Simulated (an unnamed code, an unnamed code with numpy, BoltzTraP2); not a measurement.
# NaScSe2 (invented, CuAu-ordered zincblende type): deformation potentials from strained cells

Aim: how do the band edges of NaScSe2 (invented, CuAu-ordered zincblende type) move and split under small strains? The cell was relaxed beforehand at this level; its volume lies 21.7 % under that of the starting entry.

Method: DFT LDA, scalar-relativistic, plane waves, PAW, in the unnamed code.

Report form: the programs' logs are mostly left out.

## (1) Set-up

It takes space group P-4m2 (No. 115, tetragonal). Conventional cell: a = 4.143 Å, b = 4.143 Å, c = 6.672 Å, α = 90.00°, β = 90.00°, γ = 90.00°. Nearest to Na lie 4 Se at 2.80 Å. Nearest to Sc lie 4 Se at 2.53 Å. Se has 2 Sc at 2.53 Å and 2 Na at 2.80 Å nearest. Farther neighbours and most contacts between anions are not listed.

Coordinates:

```cif
data_structure
_symmetry_space_group_name_H-M 'P-4m2'
_symmetry_Int_Tables_number 115
_cell_length_a 4.1428
_cell_length_b 4.1428
_cell_length_c 6.6722
_cell_angle_alpha 90.000
_cell_angle_beta 90.000
_cell_angle_gamma 90.000
_cell_volume 114.51
loop_
_atom_site_label
_atom_site_type_symbol
_atom_site_symmetry_multiplicity
_atom_site_Wyckoff_symbol
_atom_site_fract_x
_atom_site_fract_y
_atom_site_fract_z
_atom_site_occupancy
Na1 Na 1 a 0.00000 0.00000 0.00000 1
Sc1 Sc 1 c 0.50000 0.50000 0.50000 1
Se1 Se 2 g 0.00000 0.50000 0.28276 1
```

## (2) Tighter thresholds

The runs that follow take small differences, which need a base closer to rest than an ordinary relaxation gives.

File input.yaml:

```yaml
crystal:
  lattice:
    - [4.1428373416, 0.0, 0.0]
    - [0.0, 4.1428373416, 0.0]
    - [0.0, 0.0, 6.6721581804]
  atoms:
    - { symbol: Na, position: [0.0, 0.0, 0.0] }
    - { symbol: Sc, position: [0.5, 0.5, 0.5] }
    - { symbol: Se, position: [0.0, 0.5, 0.2827575687] }
    - { symbol: Se, position: [0.5, 0.0, 0.7172424313] }
kpoints:
  mp_grid: { grid: [8, 8, 4] }
hamiltonian:
  xc: lda
scf:
  occupations: { method: fixed }
output:
  forces: true
  stress: true
  eigenvalues: true
relax:
  adjacent_minimum: "off"
  f_tol: 0.001
  max_steps: 60
  cell: { stress_tol: 0.01 }
```

Command:

```bash
$ dft run input.yaml --threads 2 --pin off --max-ram 5120MiB --backend cpu --events-out ev --progress --plain --runs-dir out
```

Wall time 29 s (2 threads of Intel Xeon Platinum 8488C (Sapphire Rapids), shared host); peak memory 0.49 GiB.

Little changed from the start: no atom moved by 0.005 Å and no cell edge by 0.1 %.

Numbers from this step:

```yaml
free_energy: -14327.4493 eV
pressure: 1.42e-4 GPa
energy_per_atom: -3581.8623 eV
volume_per_atom: 28.64 Å³
vbm_k: 0, 0, -0.5
cbm_k: -0.5, -0.5, 0
gap_on_the_ground_state_mesh: 2.209 eV
direct_gap_on_the_ground_state_mesh: 2.758 eV
```

## (3) Curvature at the band edges

The curvature is taken from levels at small steps around each extremum, in 13 directions and at two step lengths.

File input.yaml:

```yaml
crystal:
  lattice:
    - [4.1431714755, 0.0, 0.0]
    - [0.0, 4.1431714755, 0.0]
    - [0.0, 0.0, 6.6725798204]
  atoms:
    - { symbol: Na, position: [0.0, 0.0, 0.0] }
    - { symbol: Sc, position: [0.5, 0.5, 0.5] }
    - { symbol: Se, position: [0.0, 0.5, 0.2826963469] }
    - { symbol: Se, position: [0.5, 0.0, 0.7173036531] }
kpoints:
  mp_grid: { grid: [8, 8, 4] }
hamiltonian:
  xc: lda
scf:
  occupations: { method: gaussian, width: 0.01 }
  n_extra_bands: 10
output:
  eigenvalues: true
  eigenstates:
    kpoints:
      - [-0.5, -0.5, 0.0]
      - [-0.49472475, -0.5, 0.0]
      - [-0.5, -0.49472475, 0.0]
      - [-0.5, -0.5, 0.008495792]
      - [-0.496269835, -0.496269835, 0.0]
      - [-0.496269835, -0.503730165, 0.0]
      - [-0.496269835, -0.5, 0.006007432]
      - [-0.496269835, -0.5, -0.006007432]
      [... 204 more points cut here ...]
checkpoint:
  read: start.run
  write: ck
  compress: false
  write_wavefunctions: false
  write_every: 100000
```

Wall time 31 s (2 threads); peak memory 0.71 GiB.

This step gave:

| Quantity | Value |
| --- | --- |
| gap | 2.209 eV |
| least direct gap at the extrema | 2.758 eV |

Principal masses from central differences at 0.008 and 0.03 1/Å; none where several bands meet, where no mass tensor could be fitted or where the gap at the point is too small for a parabola. Band extrema:

| band | point | k1 | k2 | k3 | valleys in the zone | degeneracy | E - E_VBM (eV) | direct gap there (eV) | m1 (m_e) | m2 (m_e) | m3 (m_e) | DOS mass of one valley (m_e) | conductivity mass (m_e) | non-parabolicity (1/eV) |
| --- | --- | --- | --- | --- | --- | --- | --- | --- | --- | --- | --- | --- | --- | --- |
| conduction | M | -0.5 | -0.5 | 0 | 1 | 2 | 2.209 | 2.775 | - | - | - | - | - | - |
| conduction | Z | 0 | 0 | -0.5 | 1 | 1 | 2.758 | 2.758 | 3.53 | 3.53 | 4.7 | 3.88 | 3.85 | - |
| conduction | Γ | 0 | 0 | 0 | 1 | 1 | 2.805 | 2.847 | 1.81 | 2.01 | 2.01 | 1.94 | 1.94 | - |
| valence | Z | 0 | 0 | -0.5 | 1 | 2 | 0 | 2.758 | - | - | - | - | - | - |

The refined gap is 2.209 eV, within a few meV of the value on the ground-state mesh.

## (4) Strained cell: uniform, +0.5 %

Uniform scaling of the cell gives the volume potentials and the stiffness against it.

The cell differs from the one that the last finished run ended in (a 4.143 → 4.164 Å, b 4.143 → 4.164 Å, c 6.673 → 6.706 Å).

File input.yaml:

```yaml
crystal:
  lattice:
    - [4.1638873329, 0.0, 0.0]
    - [0.0, 4.1638873329, 0.0]
    - [0.0, 0.0, 6.7059427195]
  atoms:
    - { symbol: Na, position: [0.0, 0.0, 0.0] }
    - { symbol: Sc, position: [0.5, 0.5, 0.5] }
    - { symbol: Se, position: [0.0, 0.5, 0.2826963469] }
    - { symbol: Se, position: [0.5, 0.0, 0.7173036531] }
kpoints:
  mp_grid: { grid: [6, 6, 4] }
hamiltonian:
  xc: lda
scf:
  occupations: { method: gaussian, width: 0.01 }
  n_extra_bands: 8
output:
  forces: true
  stress: true
  eigenvalues: true
  eigenstates:
    kpoints: [[0.5, 0.5, 0.0], [0.0, 0.0, 0.5], [0.0, 0.0, 0.0], [0.0, 0.0, 0.5]]
  write_potential: true
  volumetric_format: npy
relax:
  adjacent_minimum: "off"
  f_tol: 0.002
  max_steps: 30
```

It took 20 s on 2 threads; peak memory 0.48 GiB.

The steps of the relaxation:

| step | energy less that of the first step (eV) | largest force component (eV/Å) |
| --- | --- | --- |
| 1 | 0.0000 | 0.0807 |
| 2 | -0.0008 | 0.0252 |
| 3 | -0.0009 | 0.0002 |
| 4 | -0.0009 | 0.0002 |

Forces are held to the 8 operations that the run works with; a distortion that breaks them can't arise in this run.

The atoms that moved most (Å):

| atom | dx | dy | dz | length |
| --- | --- | --- | --- | --- |
| Se4 | 0.000 | 0.000 | -0.011 | 0.011 |
| Se3 | 0.000 | 0.000 | 0.011 | 0.011 |

The relaxed structure:

```cif
data_structure
_symmetry_space_group_name_H-M 'P 1'
_symmetry_Int_Tables_number 1
_cell_length_a 4.1639
_cell_length_b 4.1639
_cell_length_c 6.7059
_cell_angle_alpha 90.000
_cell_angle_beta 90.000
_cell_angle_gamma 90.000
_cell_volume 116.27
loop_
_atom_site_label
_atom_site_type_symbol
_atom_site_fract_x
_atom_site_fract_y
_atom_site_fract_z
_atom_site_occupancy
Na1 Na 0.00000 0.00000 0.00000 1
Sc2 Sc 0.50000 0.50000 0.50000 1
Se3 Se 0.00000 0.50000 0.28428 1
Se4 Se 0.50000 0.00000 0.71572 1
```

From the run's Fermi level; bands 1 to 26 are filled. Levels at the listed points:

| k1 | k2 | k3 | band 24 (eV) | band 25 (eV) | band 26 (eV) | band 27 (eV) | band 28 (eV) | band 29 (eV) |
| --- | --- | --- | --- | --- | --- | --- | --- | --- |
| 0.5 | 0.5 | 0 | -1.837 | -1.837 | -1.647 | 1.105 | 1.105 | 2.038 |
| 0 | 0 | 0.5 | -2.322 | -1.105 | -1.105 | 1.644 | 1.923 | 2.366 |
| 0 | 0 | 0 | -2.244 | -1.143 | -1.143 | 1.696 | 1.921 | 1.946 |
| 0 | 0 | 0.5 | -2.322 | -1.105 | -1.105 | 1.644 | 1.923 | 2.366 |

The pressure is -0.49 GPa.

## (5) Strained cell: uniform, -0.5 %

The same strain reversed: the difference of the two runs gives the linear term.

The cell differs from the one that the last finished run ended in (a 4.164 → 4.122 Å, b 4.164 → 4.122 Å, c 6.706 → 6.639 Å).

Changes to input.yaml since step 4:

```diff
@@ -2,5 +2,5 @@
   lattice:
-    - [4.1638873329, 0.0, 0.0]
-    - [0.0, 4.1638873329, 0.0]
-    - [0.0, 0.0, 6.7059427195]
+    - [4.1224556181, 0.0, 0.0]
+    - [0.0, 4.1224556181, 0.0]
+    - [0.0, 0.0, 6.6392169213]
   atoms:
```

It took 19 s on 2 threads; peak memory 0.47 GiB; 36 s of CPU time.

The steps of the relaxation:

| step | energy less that of the first step (eV) | largest force component (eV/Å) |
| --- | --- | --- |
| 1 | 0.0000 | 0.0838 |
| 2 | -0.0008 | 0.0249 |
| 3 | -0.0009 | 0.0003 |
| 4 | -0.0009 | 0.0003 |

Forces are held to the 8 operations that the run works with; a distortion that breaks them can't arise in this run.

The atoms that moved most (Å):

| atom | dx | dy | dz | length |
| --- | --- | --- | --- | --- |
| Se4 | 0.000 | 0.000 | 0.010 | 0.010 |
| Se3 | 0.000 | 0.000 | -0.010 | 0.010 |

The relaxed structure:

```xyz
4
Lattice="4.1225 0.0000 0.0000 0.0000 4.1225 0.0000 0.0000 0.0000 6.6392" Properties=species:S:1:pos:R:3 pbc="T T T"
Na    0.0000    0.0000    0.0000
Sc    2.0612    2.0612    3.3196
Se    0.0000    2.0612    1.8666
Se    2.0612    0.0000    4.7726
```

From the run's Fermi level; bands 1 to 26 are filled. Levels at the listed points:

| k1 | k2 | k3 | band 24 (eV) | band 25 (eV) | band 26 (eV) | band 27 (eV) | band 28 (eV) | band 29 (eV) |
| --- | --- | --- | --- | --- | --- | --- | --- | --- |
| 0.5 | 0.5 | 0 | -1.862 | -1.862 | -1.694 | 1.104 | 1.104 | 2.125 |
| 0 | 0 | 0.5 | -2.325 | -1.104 | -1.104 | 1.662 | 1.972 | 2.368 |
| 0 | 0 | 0 | -2.261 | -1.149 | -1.149 | 1.706 | 1.97 | 2.04 |
| 0 | 0 | 0.5 | -2.325 | -1.104 | -1.104 | 1.662 | 1.972 | 2.368 |

The pressure is 0.53 GPa.

## (6) Strained cell: along x, +0.5 %

A stretch along x gives the potentials and stresses for that axis.

The cell differs from the one that the last finished run ended in (a 4.122 → 4.164 Å, b 4.122 → 4.143 Å, c 6.639 → 6.673 Å).

Changes to input.yaml since step 5:

```diff
@@ -2,5 +2,5 @@
   lattice:
-    - [4.1224556181, 0.0, 0.0]
-    - [0.0, 4.1224556181, 0.0]
-    - [0.0, 0.0, 6.6392169213]
+    - [4.1638873329, 0.0, 0.0]
+    - [0.0, 4.1431714755, 0.0]
+    - [0.0, 0.0, 6.6725798204]
   atoms:
```

It took 27 s on 2 threads; peak memory 0.52 GiB; 53 s of CPU time.

The steps of the relaxation:

| step | energy less that of the first step (eV) | largest force component (eV/Å) |
| --- | --- | --- |
| 1 | 0.0000 | 0.0661 |
| 2 | -0.0003 | 0.0288 |
| 3 | -0.0003 | 0.0015 |
| 4 | -0.0003 | 0.0015 |

Forces are held to the 4 operations that the run works with; a distortion that breaks them can't arise in this run.

Final coordinates:

```xyz
4
Lattice="4.1639 0.0000 0.0000 0.0000 4.1432 0.0000 0.0000 0.0000 6.6726" Properties=species:S:1:pos:R:3 pbc="T T T"
Na    0.0000    0.0000   -0.0032
Sc    2.0819    2.0716    3.3333
Se    0.0000    2.0716    1.8932
Se    2.0819    0.0000    4.7856
```

From the run's Fermi level; bands 1 to 26 are filled. Levels at the listed points:

| k1 | k2 | k3 | band 24 (eV) | band 25 (eV) | band 26 (eV) | band 27 (eV) | band 28 (eV) | band 29 (eV) |
| --- | --- | --- | --- | --- | --- | --- | --- | --- |
| 0.5 | 0.5 | 0 | -1.857 | -1.841 | -1.664 | 1.096 | 1.097 | 2.051 |
| 0 | 0 | 0.5 | -2.322 | -1.135 | -1.096 | 1.644 | 1.929 | 2.374 |
| 0 | 0 | 0 | -2.253 | -1.176 | -1.136 | 1.699 | 1.928 | 1.97 |
| 0 | 0 | 0.5 | -2.322 | -1.135 | -1.096 | 1.644 | 1.929 | 2.374 |

## (7) Strained cell: along x, -0.5 %

The cell differs from the one that the last finished run ended in (a 4.164 → 4.122 Å).

Changes to input.yaml since step 6:

```diff
@@ -2,3 +2,3 @@
   lattice:
-    - [4.1638873329, 0.0, 0.0]
+    - [4.1224556181, 0.0, 0.0]
     - [0.0, 4.1431714755, 0.0]
```

Wall time 26 s (2 threads); peak memory 0.5 GiB.

Step by step:

| step | energy less that of the first step (eV) | largest force component (eV/Å) |
| --- | --- | --- |
| 1 | 0.0000 | 0.0689 |
| 2 | -0.0003 | 0.0268 |
| 3 | -0.0003 | 0.0020 |
| 4 | -0.0003 | 0.0001 |

The run keeps the 4 symmetry operations that it works with, so distortions that break them were not tested.

The relaxed structure:

```
Na Sc Se
1.0
     4.12246    0.00000    0.00000
     0.00000    4.14317    0.00000
     0.00000    0.00000    6.67258
Na Sc Se
1 1 2
Direct
  0.00000 0.00000 0.00045
  0.50000 0.50000 0.50047
  0.00000 0.50000 0.28171
  0.50000 0.00000 0.71737
```

From the run's Fermi level; bands 1 to 26 are filled. Levels at the listed points:

| k1 | k2 | k3 | band 24 (eV) | band 25 (eV) | band 26 (eV) | band 27 (eV) | band 28 (eV) | band 29 (eV) |
| --- | --- | --- | --- | --- | --- | --- | --- | --- |
| 0.5 | 0.5 | 0 | -1.878 | -1.861 | -1.696 | 1.093 | 1.095 | 2.091 |
| 0 | 0 | 0.5 | -2.321 | -1.132 | -1.093 | 1.643 | 1.946 | 2.342 |
| 0 | 0 | 0 | -2.271 | -1.175 | -1.135 | 1.683 | 1.945 | 1.996 |
| 0 | 0 | 0.5 | -2.321 | -1.132 | -1.093 | 1.643 | 1.946 | 2.342 |

From the first step to the last the energy fell by 0.000 eV, and the largest move was 0.007 Å (Se3).

## (8) Strained cell: along z, +0.5 %

A stretch along z gives the potentials and stresses for that axis.

The cell differs from the one that the last finished run ended in (a 4.122 → 4.143 Å, c 6.673 → 6.706 Å).

Changes to input.yaml since step 7:

```diff
@@ -2,5 +2,5 @@
   lattice:
-    - [4.1224556181, 0.0, 0.0]
+    - [4.1431714755, 0.0, 0.0]
     - [0.0, 4.1431714755, 0.0]
-    - [0.0, 0.0, 6.6725798204]
+    - [0.0, 0.0, 6.7059427195]
   atoms:
```

It took 16 s on 2 threads; peak memory 0.47 GiB.

From the run's Fermi level; bands 1 to 26 are filled. Levels at the listed points:

| k1 | k2 | k3 | band 24 (eV) | band 25 (eV) | band 26 (eV) | band 27 (eV) | band 28 (eV) | band 29 (eV) |
| --- | --- | --- | --- | --- | --- | --- | --- | --- |
| 0.5 | 0.5 | 0 | -1.858 | -1.858 | -1.678 | 1.103 | 1.103 | 2.077 |
| 0 | 0 | 0.5 | -2.321 | -1.103 | -1.103 | 1.644 | 1.939 | 2.335 |
| 0 | 0 | 0 | -2.262 | -1.142 | -1.142 | 1.68 | 1.938 | 1.972 |
| 0 | 0 | 0.5 | -2.321 | -1.103 | -1.103 | 1.644 | 1.939 | 2.335 |

## (9) Strained cell: along z, -0.5 %

The cell differs from the one that the last finished run ended in (c 6.706 → 6.639 Å).

Changes to input.yaml since step 8:

```diff
@@ -4,3 +4,3 @@
     - [0.0, 4.1431714755, 0.0]
-    - [0.0, 0.0, 6.7059427195]
+    - [0.0, 0.0, 6.6392169213]
   atoms:
```

Run time: 16 s. Hardware: 2 threads; peak memory 0.44 GiB.

From the run's Fermi level; bands 1 to 26 are filled. Levels at the listed points:

| k1 | k2 | k3 | band 24 (eV) | band 25 (eV) | band 26 (eV) | band 27 (eV) | band 28 (eV) | band 29 (eV) |
| --- | --- | --- | --- | --- | --- | --- | --- | --- |
| 0.5 | 0.5 | 0 | -1.842 | -1.842 | -1.662 | 1.107 | 1.107 | 2.084 |
| 0 | 0 | 0.5 | -2.325 | -1.107 | -1.107 | 1.663 | 1.955 | 2.4 |
| 0 | 0 | 0 | -2.243 | -1.15 | -1.15 | 1.722 | 1.953 | 2.014 |
| 0 | 0 | 0.5 | -2.325 | -1.107 | -1.107 | 1.663 | 1.955 | 2.4 |

## (10) Deformation potentials

Levels of different cells share no zero. Differences between bands need none; single edges are taken against the potential at the nuclei and a deep semicore band.

This step: DFT LDA, scalar-relativistic, plane waves, PAW (unnamed code with numpy post-processing).

This step gave:

```
modulus for uniform scaling (Voigt)     : 33.9 GPa
conduction volume potential             : 2.392 eV, from the deepest semicore band
valence volume potential                : 2.345 eV, from the deepest semicore band
longitudinal constants                  : 48.6, 48.6, 46.9 GPa, along x, y and z of the run's Cartesian frame, ions relaxed
effective acoustic potentials           : 3.58, 4.98 eV, electrons and holes, as the scattering model takes them: the volume part, with a shear part where a uniaxial potential or b and d were obtained; below cubic symmetry the r.m.s. over the strain directions that were run, each counted once
bulk modulus                            : 33.7 GPa
volume deformation potential of the gap : 0.046 eV, dE_gap/dlnV
pressure coefficient of the gap         : -5.5 meV/GPa
```

Central differences at +-0.005; hydro per unit volume strain; mean over a degenerate set; potential at the nuclei: smooth potential under a Gaussian of 0.2 Å, mean over atoms; neither reference gives absolute potentials. Deformation, by row:

| strain | band | point | kx (Å⁻¹) | ky (Å⁻¹) | kz (Å⁻¹) | dE/d(strain), from the electrostatic potential at the nuclei (eV) | the same from the deepest semicore band (eV) | lowest branch less the mean (eV) | highest branch less the mean (eV) |
| --- | --- | --- | --- | --- | --- | --- | --- | --- | --- |
| hydro | conduction | M | -0.758 | -0.758 | 0 | 1.107 | 2.392 | 0 | 0 |
| hydro | conduction | Z | 0 | 0 | -0.471 | 0.488 | 1.773 | - | - |
| hydro | conduction | Γ | 0 | 0 | 0 | 0.752 | 2.037 | - | - |
| hydro | valence | Z | 0 | 0 | -0.471 | 1.061 | 2.345 | 0 | 0 |
| xx | conduction | M | -0.758 | -0.758 | 0 | 0.512 | 1.158 | -0.155 | 0.155 |
| xx | conduction | Z | 0 | 0 | -0.471 | 0.334 | 0.98 | - | - |
| xx | conduction | Γ | 0 | 0 | 0 | 1.902 | 2.548 | - | - |
| xx | valence | Z | 0 | 0 | -0.471 | -0.013 | 0.633 | -3.924 | 3.924 |
| zz | conduction | M | -0.758 | -0.758 | 0 | 2.285 | 4.924 | 0 | 0 |
| zz | conduction | Z | 0 | 0 | -0.471 | 0.854 | 3.493 | - | - |
| zz | conduction | Γ | 0 | 0 | 0 | -1.488 | 1.151 | - | - |
| zz | valence | Z | 0 | 0 | -0.471 | 3.181 | 5.821 | 0 | 0 |

One per cent more volume, by uniform scaling, moves the gap of 2.21 eV by +0 meV.

## (11) Results

| Property | Result |
| --- | --- |
| modulus for uniform scaling (Voigt) | 33.9 GPa |
| conduction volume potential | 2.392 eV, from the deepest semicore band |
| valence volume potential | 2.345 eV, from the deepest semicore band |
| longitudinal constants | 48.6, 48.6, 46.9 GPa, along x, y and z of the run's Cartesian frame, ions relaxed |
| effective acoustic potentials | 3.58, 4.98 eV, electrons and holes, as the scattering model takes them: the volume part, with a shear part where a uniaxial potential or b and d were obtained; below cubic symmetry the r.m.s. over the strain directions that were run, each counted once |
| bulk modulus | 33.7 GPa |
| volume deformation potential of the gap | 0.046 eV, dE_gap/dlnV |
| pressure coefficient of the gap | -5.5 meV/GPa |

The gap changes by 0.05 eV per unit of uniform volume strain, and by -6 meV per GPa of hydrostatic pressure. The gap hardly moves with uniform scaling of the cell. Pressure strains the axes unevenly, so the pressure coefficient follows from the strain along each axis and is not the volume potential over the bulk modulus. Differences between bands need no reference. Shifts of a single edge depend on the reference, and neither one used here is absolute. Spin–orbit coupling is left out, which can shift and split bands of the heavier elements. The structure was built on a prototype and is not known to exist; its stability against other structures was not tested. Below cubic symmetry pressure strains the axes unequally, so the pressure coefficient is built from the potentials along the axes and differs from −a/B.

[Launcher and loader lines and one remark on files are left out of these logs.]

[Logs are printed without paths, hosts, clocks, repeated set-up lines and the standing remarks that a program may print on its own settings, such as how far it seeks lower states.]

[Hosts, paths, dates, database ids (printed as entryN), source tags and the programs' standing remarks are cut or masked in the printed files.]
